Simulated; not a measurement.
**Simulated STM of Cu(110)-(1x2) missing row**

What would an STM show on Cu(110)-(1x2) missing row at several biases?

Program: an electronic-structure code. Level of theory: plane-wave DFT, PBE-D3(BJ), built-in PAW, in the first sound run; inputs show where later runs differ. Results are calculated unless marked as measured.

Report form: the programs' logs are mostly left out.

### Step 1. Starting point

The cell holds 9 atoms: 9 Cu. Cell: a = 7.220 Å, b = 2.553 Å, c = 22.105 Å, α = 90.0°, β = 90.0°, γ = 90.0°. Vacuum lies along c.

### Step 2. Relaxation

The structure is relaxed first, because levels and dipoles at a surface follow the positions of the outer atoms.

input.yaml

```yaml
crystal:
  lattice:
    - [7.22, 0.0, 0.0]
    - [0.0, 2.5526554801, 0.0]
    - [0.0, 0.0, 22.1053109602]
  atoms:
    - { symbol: Cu, position: [0.0, 0.0, 0.384522978] }
    - { symbol: Cu, position: [0.5, 0.0, 0.384522978] }
    - { symbol: Cu, position: [0.25, 0.5, 0.442261489] }
    - { symbol: Cu, position: [0.75, 0.5, 0.442261489] }
    - { symbol: Cu, position: [0.0, 0.0, 0.5] }
    - { symbol: Cu, position: [0.5, 0.0, 0.5] }
    - { symbol: Cu, position: [0.25, 0.5, 0.557738511] }
    - { symbol: Cu, position: [0.75, 0.5, 0.557738511] }
    - { symbol: Cu, position: [0.0, 0.0, 0.615477022] }
kpoints:
  mp_grid: { grid: [4, 11, 1] }
hamiltonian:
  xc: pbe
  dispersion: d3bj
scf:
  occupations: { method: fermi_dirac, width: 0.1 }
  convergence: { dr2_threshold: 1.0e-08 }
efield:
  axis: 3
  dipole_correction: true
  ramp_position: 0.97
  ramp_width: 0.06
relax:
  f_tol: 0.015
  max_steps: 90
  constraints: [{ sites: [0, 1, 2, 3] }]
output:
  write_potential: true
  write_density: true
  volumetric_format: npy
```

Started as:

```sh
dft run input.yaml --threads 4 --pin off --max-ram 6144MiB --backend cpu --events-out ev --progress --plain --runs-dir out
```

Wall time 39 s (4 threads of Intel Xeon 6975P-C (Granite Rapids), shared host); peak memory 1.4 GiB; 2.6 min of CPU time.

Step by step:

| step | energy less that of the first step (eV) | largest force component (eV/Å) |
| --- | --- | --- |
| 1 | 0.0000 | 0.5568 |
| 2 | -0.0365 | 0.3391 |
| 3 | -0.0569 | 0.0548 |
| 4 | -0.0573 | 0.0115 |

Forces are held to the 4 operations that the run works with; a distortion that breaks them can't arise in this run.

The atoms that moved most (Å):

| atom | dx | dy | dz | length |
| --- | --- | --- | --- | --- |
| Cu9 | 0.000 | 0.000 | -0.181 | 0.181 |
| Cu5 | 0.000 | 0.000 | -0.049 | 0.049 |
| Cu7 | 0.032 | 0.000 | -0.033 | 0.046 |
| Cu8 | -0.032 | 0.000 | -0.033 | 0.046 |
| Cu6 | 0.000 | 0.000 | 0.021 | 0.021 |

This step gave:

```yaml
energy_at_zero_smearing: -59626.1511 eV
work_function_upper_face: 4.552 eV
work_function_lower_face: 4.394 eV
dipole_along_the_normal: -0.01618 e·Å
step_between_the_vacuum_levels: 0.1589 eV
```

The relaxation took 4 steps and lowered the energy by 0.057 eV; the largest force on the free atoms ends at 0.011 eV/Å.

The work function of the upper face is 4.55 eV.

### Step 3. Band densities for the images

This step: plane-wave DFT, PBE-D3(BJ), built-in PAW; Tersoff-Hamann images.

In the Tersoff-Hamann model the current follows the density of the states between the Fermi level and the bias, at the tip's place. That density is a faint tail, so the mesh is dense, empty bands are added and converged tightly, and narrow windows give the spectrum.

input.yaml

```yaml
crystal:
  lattice:
    - [7.22, 0.0, 0.0]
    - [0.0, 2.5526554801, 0.0]
    - [0.0, 0.0, 22.1053109602]
  atoms:
    - { symbol: Cu, position: [0.0, 0.0, 0.384522978] }
    - { symbol: Cu, position: [0.5, 0.0, 0.384522978] }
    - { symbol: Cu, position: [0.25, 0.5, 0.442261489] }
    - { symbol: Cu, position: [0.75, 0.5, 0.442261489] }
    - { symbol: Cu, position: [0.0, 0.0, 0.4977827025] }
    - { symbol: Cu, position: [0.5, 0.0, 0.5009492334] }
    - { symbol: Cu, position: [0.2544770604, 0.5, 0.5562402429] }
    - { symbol: Cu, position: [0.7455229396, 0.5, 0.5562402429] }
    - { symbol: Cu, position: [0.0, 0.0, 0.6072900801] }
kpoints:
  mp_grid: { grid: [8, 24, 1] }
hamiltonian:
  xc: pbe
  dispersion: d3bj
scf:
  occupations: { method: fermi_dirac, width: 0.05 }
  convergence: { dr2_threshold: 1.0e-09 }
  n_extra_bands: 20
efield:
  axis: 3
  dipole_correction: true
  ramp_position: 0.97
  ramp_width: 0.06
output:
  band_densities:
    - { e_range: [-0.3, 0] }
    - { e_range: [-1.0, 0] }
    - { e_range: [-2.0, 0] }
    - { e_range: [0, 0.3] }
    - { e_range: [0, 1.0] }
    - { e_range: [0, 2.0] }
    - { e_range: [-2.0, -1.8] }
    - { e_range: [-1.8, -1.6] }
    - { e_range: [-1.6, -1.4] }
    - { e_range: [-1.4, -1.2] }
    - { e_range: [-1.2, -1.0] }
    - { e_range: [-1.0, -0.8] }
    - { e_range: [-0.8, -0.6] }
    - { e_range: [-0.6, -0.4] }
    - { e_range: [-0.4, -0.2] }
    - { e_range: [-0.2, 0.0] }
    - { e_range: [0.0, 0.2] }
    - { e_range: [0.2, 0.4] }
    - { e_range: [0.4, 0.6] }
    - { e_range: [0.6, 0.8] }
    - { e_range: [0.8, 1.0] }
    - { e_range: [1.0, 1.2] }
    - { e_range: [1.2, 1.4] }
    - { e_range: [1.4, 1.6] }
    - { e_range: [1.6, 1.8] }
    - { e_range: [1.8, 2.0] }
  band_residual_tolerance: 0.0001
  dos: { projected: true, e_range: [-5, 4] }
  write_potential: true
  write_density: true
  volumetric_format: npy
```

It took 56 s on 4 threads; peak memory 3.1 GiB.

This step gave:

| Item | Value |
| --- | --- |
| energy at zero smearing | -59626.1188 eV |
| work function, upper face | 4.554 eV |
| work function, lower face | 4.400 eV |
| dipole along the normal | -0.01565 e·Å |
| decay constant at -0.3 V | 1.207 Å⁻¹ |
| decay constant at -1 V | 1.203 Å⁻¹ |
| decay constant at -2 V | 1.237 Å⁻¹ |
| decay constant at +0.3 V | 1.202 Å⁻¹ |
| decay constant at +1 V | 1.093 Å⁻¹ |
| decay constant at +2 V | 0.9677 Å⁻¹ |
| step between the vacuum levels | 0.1536 eV |

Tip height over the top atom over a1 and a2. Constant current at the density 8.418e-06 e/Å^3, sample bias +0.3 V.

Ten even steps from '0' (2.98 Å) to '9' (3.71 Å):
```
9999887643200002346788999
9999887643200002346788999
9999887643200002346788999
9999887643200002346788999
9999887643200002346788999
9999887643200002346788999
9999887643200002346788999
9999887643200002346788999
9999887643200002346788999
9999887643200002346788999
9999887643200002346788999
9999887643200002346788999
9999887643200002346788999
9999887643200002346788999
9999887643200002346788999
9999887643200002346788999
9999887643200002346788999
9999887643200002346788999
```
Columns: a1 from 0 to 0.96; rows upwards: a2 from 0 to 0.944.

Tip height over the top atom over a1 and a2. Constant current at the density 4.325e-05 e/Å^3, sample bias +1 V.

Values in Å, 12 rows by 16 columns, each cell a mean:
```
3.78 3.75 3.69 3.58 3.44 3.25 3.05 2.85 2.79 2.92 3.12 3.33 3.50 3.62 3.72 3.76
3.78 3.75 3.69 3.58 3.44 3.25 3.05 2.85 2.79 2.92 3.12 3.33 3.50 3.62 3.72 3.76
3.78 3.75 3.68 3.58 3.44 3.25 3.05 2.85 2.79 2.92 3.12 3.33 3.50 3.62 3.72 3.76
3.77 3.75 3.68 3.58 3.44 3.25 3.05 2.85 2.79 2.92 3.11 3.32 3.49 3.62 3.71 3.76
3.77 3.75 3.68 3.58 3.44 3.25 3.05 2.85 2.79 2.92 3.11 3.32 3.49 3.62 3.71 3.76
3.77 3.75 3.68 3.58 3.44 3.25 3.05 2.85 2.79 2.92 3.11 3.32 3.49 3.62 3.71 3.76
3.77 3.75 3.68 3.58 3.44 3.25 3.05 2.85 2.79 2.92 3.11 3.32 3.49 3.62 3.71 3.76
3.77 3.75 3.68 3.58 3.44 3.25 3.05 2.85 2.79 2.92 3.11 3.32 3.49 3.62 3.71 3.76
3.77 3.75 3.68 3.58 3.44 3.25 3.05 2.85 2.79 2.92 3.12 3.33 3.50 3.62 3.71 3.76
3.78 3.75 3.69 3.58 3.44 3.25 3.05 2.85 2.79 2.92 3.12 3.33 3.50 3.62 3.72 3.76
3.78 3.75 3.69 3.58 3.44 3.25 3.05 2.85 2.79 2.92 3.12 3.33 3.50 3.62 3.72 3.76
3.78 3.75 3.69 3.59 3.44 3.25 3.05 2.85 2.79 2.92 3.12 3.33 3.50 3.62 3.72 3.76
```
Columns: a1 from 0 to 0.96; rows upwards: a2 from 0 to 0.944.

Tip height over the top atom over a1 and a2. Constant current at the density 9.960e-06 e/Å^3, sample bias -0.3 V.

Values in Å, 12 rows by 16 columns, each cell a mean:
```
3.74 3.72 3.66 3.56 3.44 3.29 3.15 3.03 3.00 3.07 3.19 3.35 3.49 3.60 3.69 3.73
3.74 3.72 3.66 3.56 3.44 3.29 3.15 3.03 3.00 3.07 3.19 3.35 3.49 3.60 3.68 3.73
3.74 3.72 3.65 3.56 3.44 3.29 3.15 3.03 3.00 3.07 3.19 3.35 3.48 3.60 3.68 3.73
3.74 3.71 3.65 3.56 3.44 3.29 3.15 3.03 3.00 3.07 3.19 3.34 3.48 3.59 3.68 3.72
3.74 3.71 3.65 3.56 3.43 3.29 3.15 3.03 3.00 3.07 3.19 3.34 3.48 3.59 3.68 3.72
3.73 3.71 3.65 3.56 3.43 3.29 3.15 3.03 3.00 3.07 3.19 3.34 3.48 3.59 3.68 3.72
3.74 3.71 3.65 3.56 3.43 3.29 3.15 3.03 3.00 3.07 3.19 3.34 3.48 3.59 3.68 3.72
3.74 3.71 3.65 3.56 3.44 3.29 3.15 3.03 3.00 3.07 3.19 3.34 3.48 3.59 3.68 3.72
3.74 3.72 3.65 3.56 3.44 3.29 3.15 3.03 3.00 3.07 3.19 3.34 3.48 3.60 3.68 3.73
3.74 3.72 3.65 3.56 3.44 3.29 3.15 3.03 3.00 3.07 3.19 3.35 3.49 3.60 3.68 3.73
3.74 3.72 3.66 3.56 3.44 3.29 3.15 3.03 3.00 3.07 3.19 3.35 3.49 3.60 3.69 3.73
3.74 3.72 3.66 3.56 3.44 3.29 3.15 3.03 3.00 3.07 3.19 3.35 3.49 3.60 3.69 3.73
```
Columns: a1 from 0 to 0.96; rows upwards: a2 from 0 to 0.944.

Tip height over the top atom over a1 and a2. Constant current at the density 5.646e-05 e/Å^3, sample bias -2 V.

Ten even steps from '0' (2.77 Å) to '9' (3.80 Å):
```
9999876542100001245678999
9999876542100001245678999
9999876542100001245678999
9999876542100001245678999
9999876542100001245678999
9999876542100001245678999
9999876542100001245678999
9999876542100001245678999
9999876542100001245678999
9999876542100001245678999
9999876542100001245678999
9999876542100001245678999
9999876542100001245678999
9999876542100001245678999
9999876542100001245678999
9999876542100001245678999
9999876542100001245678999
9999876542100001245678999
```
Columns: a1 from 0 to 0.96; rows upwards: a2 from 0 to 0.944.

Density over a1 and a2. Constant height 3.5 Å over the top atom, sample bias +1 V.

Values in units of 1e-5 e/Å³, 12 rows by 16 columns, each cell a mean:
```
8.1 7.7 6.6 5.2 3.8 2.6 1.8 1.2 1.1 1.4 2.0 3.0 4.3 5.7 7.1 7.9
8.1 7.6 6.6 5.2 3.8 2.6 1.8 1.2 1.1 1.4 2.0 3.0 4.3 5.7 7.0 7.9
8.1 7.6 6.5 5.2 3.8 2.6 1.8 1.2 1.1 1.4 2.0 3.0 4.3 5.7 7.0 7.8
8.0 7.6 6.5 5.2 3.8 2.6 1.8 1.2 1.1 1.4 2.0 3.0 4.3 5.7 7.0 7.8
8.0 7.6 6.5 5.2 3.8 2.6 1.8 1.2 1.1 1.4 2.0 3.0 4.3 5.6 7.0 7.8
8.0 7.5 6.5 5.2 3.8 2.6 1.8 1.2 1.1 1.4 2.0 3.0 4.3 5.6 7.0 7.7
8.0 7.6 6.5 5.2 3.8 2.6 1.8 1.2 1.1 1.4 2.0 3.0 4.3 5.6 7.0 7.8
8.0 7.6 6.5 5.2 3.8 2.6 1.8 1.2 1.1 1.4 2.0 3.0 4.3 5.7 7.0 7.8
8.1 7.6 6.5 5.2 3.8 2.6 1.8 1.2 1.1 1.4 2.0 3.0 4.3 5.7 7.0 7.8
8.1 7.6 6.6 5.2 3.8 2.6 1.8 1.2 1.1 1.4 2.0 3.0 4.3 5.7 7.0 7.8
8.1 7.7 6.6 5.2 3.8 2.6 1.8 1.2 1.1 1.4 2.0 3.0 4.3 5.7 7.1 7.9
8.1 7.7 6.6 5.2 3.8 2.6 1.8 1.2 1.1 1.4 2.0 3.0 4.3 5.7 7.1 7.9
```
Columns: a1 from 0 to 0.96; rows upwards: a2 from 0 to 0.944.

The local density of states 4 A over the top atom by energy, zero at the Fermi level; values in e/(Å³ eV):

| energy (eV) | mean over the cell | over Cu (atom 9) |
| --- | --- | --- |
| -1.90 | 5.1e-6 | 1.1e-5 |
| -1.70 | 5.3e-6 | 1.1e-5 |
| -1.50 | 2.4e-6 | 5.8e-6 |
| -1.30 | 2.5e-6 | 5.9e-6 |
| -1.10 | 6.3e-6 | 1.4e-5 |
| -0.90 | 1.7e-5 | 3.7e-5 |
| -0.70 | 1.2e-5 | 2.6e-5 |
| -0.50 | 1.1e-5 | 2.1e-5 |
| -0.30 | 9.1e-6 | 1.5e-5 |
| -0.10 | 1.1e-5 | 2.0e-5 |
| 0.10 | 9.2e-6 | 1.5e-5 |
| 0.30 | 8.0e-6 | 1.4e-5 |
| 0.50 | 1.1e-5 | 1.9e-5 |
| 0.70 | 6.3e-6 | 1.0e-5 |
| 0.90 | 3.8e-5 | 7.3e-5 |
| 1.10 | 1.5e-4 | 3.0e-4 |
| 1.30 | 1.0e-4 | 2.2e-4 |
| 1.50 | 9.7e-5 | 1.9e-4 |
| 1.70 | 7.8e-5 | 1.5e-4 |
| 1.90 | 7.1e-5 | 1.4e-4 |

States from -0.3 to 0 eV. The planar mean of the window's density by height over the top atom:

| height over the top atom (Å) | planar mean of the window's density (e/Å³) |
| --- | --- |
| 1.50 | 8.9e-4 |
| 1.75 | 5.3e-4 |
| 2.00 | 3.1e-4 |
| 2.25 | 1.8e-4 |
| 2.50 | 1.0e-4 |
| 2.75 | 5.8e-5 |
| 3.00 | 3.2e-5 |
| 3.25 | 1.8e-5 |
| 3.50 | 1.0e-5 |
| 3.75 | 5.5e-6 |
| 4.00 | 3.0e-6 |
| 4.25 | 1.6e-6 |
| 4.50 | 8.9e-7 |
| 4.75 | 4.8e-7 |
| 5.00 | 2.6e-7 |
| 5.25 | 1.4e-7 |
| 5.50 | 7.7e-8 |
| 5.75 | 4.2e-8 |
| 6.00 | 2.3e-8 |
| 6.25 | 1.2e-8 |
| 6.50 | 6.7e-9 |
| 6.75 | 3.7e-9 |
| 7.00 | 2.1e-9 |

Projected DOS per atom over height of the atomic layer and energy from the Fermi level. Layers: Cu2 Cu2 Cu2 Cu2 Cu from below.

Ten even steps from '_' (0.04 states/eV) to '@' (6.63 states/eV), each cell a mean:
```
__________
__________
__________
__________
__________
__________
__________
__________
__________
__________
__________
__________
__________
@@++++**##
%%====####
++--====**
++++++****
--++==--==
..==--::::
..----::..
__::--....
____..____
```
Columns: height of the atomic layer (Å) from 8.5 to 13.4 (not evenly spaced); rows upwards: energy from the Fermi level (eV) from -4.97 to 3.92.

Band density in the ca plane at fractional y = 0.000, with atoms of Cu within 0.2 Å of it.

Values in units of 1e-2 Å⁻³, 10 rows by 16 columns, each cell a mean:
```
0.0 0.0 0.0 0.0 0.2 1.0 2.4 0.3 2.8 0.8 0.9 2.5 0.4 0.0 0.0 0.0
0.0 0.0 0.0 0.0 0.1 0.4 0.4 0.3 0.3 0.3 0.5 0.6 0.2 0.0 0.0 0.0
0.0 0.0 0.0 0.0 0.1 0.3 0.4 0.4 0.3 0.4 0.5 0.4 0.1 0.0 0.0 0.0
0.0 0.0 0.0 0.0 0.1 0.5 0.5 0.3 0.4 0.4 0.4 0.2 0.0 0.0 0.0 0.0
0.0 0.0 0.0 0.0 0.2 1.5 4.4 0.3 5.2 1.8 0.3 0.1 0.0 0.0 0.0 0.0
0.0 0.0 0.0 0.0 0.2 1.1 2.5 0.3 2.9 1.2 0.3 0.1 0.0 0.0 0.0 0.0
0.0 0.0 0.0 0.0 0.1 0.4 0.4 0.3 0.4 0.4 0.5 0.2 0.1 0.0 0.0 0.0
0.0 0.0 0.0 0.0 0.1 0.3 0.4 0.4 0.3 0.4 0.5 0.4 0.1 0.0 0.0 0.0
0.0 0.0 0.0 0.0 0.1 0.5 0.5 0.3 0.4 0.3 0.4 0.7 0.2 0.0 0.0 0.0
0.0 0.0 0.0 0.0 0.2 1.3 4.4 0.3 5.3 1.3 1.4 4.4 0.4 0.0 0.0 0.0
```
Columns run along c (16.0 Å, from fractional 0.11 to 0.83 of the cell), rows up along a (7.2 Å). Atoms in or near the plane, at fractional coordinates: Cu at (0.38, 0.00), Cu at (0.38, 0.50), Cu at (0.50, 0.00), Cu at (0.50, 0.50), Cu at (0.61, 0.00).

Band density in the ca plane at fractional y = 0.000, with atoms of Cu within 0.2 Å of it.

Ten steps, logarithmic in the rise over the least value, from '0' (0.00 Å⁻³) to '9' (0.57 Å⁻³), each cell a mean:
```
00000000000012457862135886313687542100000000
00000000000012344421123343211334432100000000
00000000000011233222222222222223321100000000
00000000000001122222222222222222211000000000
00000000000001122222222222222222110000000000
00000000000001122222222222222221100000000000
00000000000011233222222222222221100000000000
00000000000012344431122443222111000000000000
00000000000012357852124886322110000000000000
00000000000012358962124897321110000000000000
00000000000012346642123664322111000000000000
00000000000012233321122232222211000000000000
00000000000001222222222222222221100000000000
00000000000001122222222222222222110000000000
00000000000001122222222222222222211000000000
00000000000011222222222222222222221000000000
00000000000012333321122222211223332100000000
00000000000012346642124664212465532100000000
00000000000013469973136997313798643100000000
```
Columns run along c (16.0 Å, from fractional 0.11 to 0.83 of the cell), rows up along a (7.2 Å). Atoms in or near the plane, at fractional coordinates: Cu at (0.38, 0.00), Cu at (0.38, 0.50), Cu at (0.50, 0.00), Cu at (0.50, 0.50), Cu at (0.61, 0.00).

Band density in the ca plane at fractional y = 0.000, with atoms of Cu within 0.2 Å of it.

Ten steps, logarithmic in the rise over the least value, from '0' (0 Å⁻³) to '9' (11 Å⁻³), each cell a mean:
```
00000000000000248862014774102687410000000000
00000000000000124421001331000233210000000000
00000000000000011100000000000011100000000000
00000000000000000000000000000000000000000000
00000000000000000000000000000000000000000000
00000000000000000000000000000000000000000000
00000000000000011100000000000000000000000000
00000000000000124431001332000000000000000000
00000000000000248862003675100000000000000000
00000000000000259962003786200000000000000000
00000000000000136641002553100000000000000000
00000000000000012210000111000000000000000000
00000000000000000000000000000000000000000000
00000000000000000000000000000000000000000000
00000000000000000000000000000000000000000000
00000000000000000000000000000000000000000000
00000000000000012210000111000122100000000000
00000000000000136641002553001465310000000000
00000000000000259962014885102798410000000000
```
Columns run along c (16.0 Å, from fractional 0.11 to 0.83 of the cell), rows up along a (7.2 Å). Atoms in or near the plane, at fractional coordinates: Cu at (0.38, 0.00), Cu at (0.38, 0.50), Cu at (0.50, 0.00), Cu at (0.50, 0.50), Cu at (0.61, 0.00).

By hand: a state at energy E under a flat barrier decays with κ = 0.512 √(barrier in eV) Å⁻¹. For the window at +0.3 V the mean barrier is 4.55 − (+0.15) = 4.40 eV, so κ = 1.08 Å⁻¹ for states at the zone centre; the fit gives 1.20 Å⁻¹. It is larger, as for states with momentum along the surface, which decay faster.

Over the biases and setpoints the corrugation runs from 0.74 to 1.4 Å.

(Continued in part 2 of 2.)

[Logs are printed without paths, hosts, clocks, repeated set-up lines and the standing remarks that a program may print on its own settings, such as how far it seeks lower states.]

[Hosts, paths, dates, database ids (printed as entryN), source tags and the programs' standing remarks are cut or masked in the printed files.]
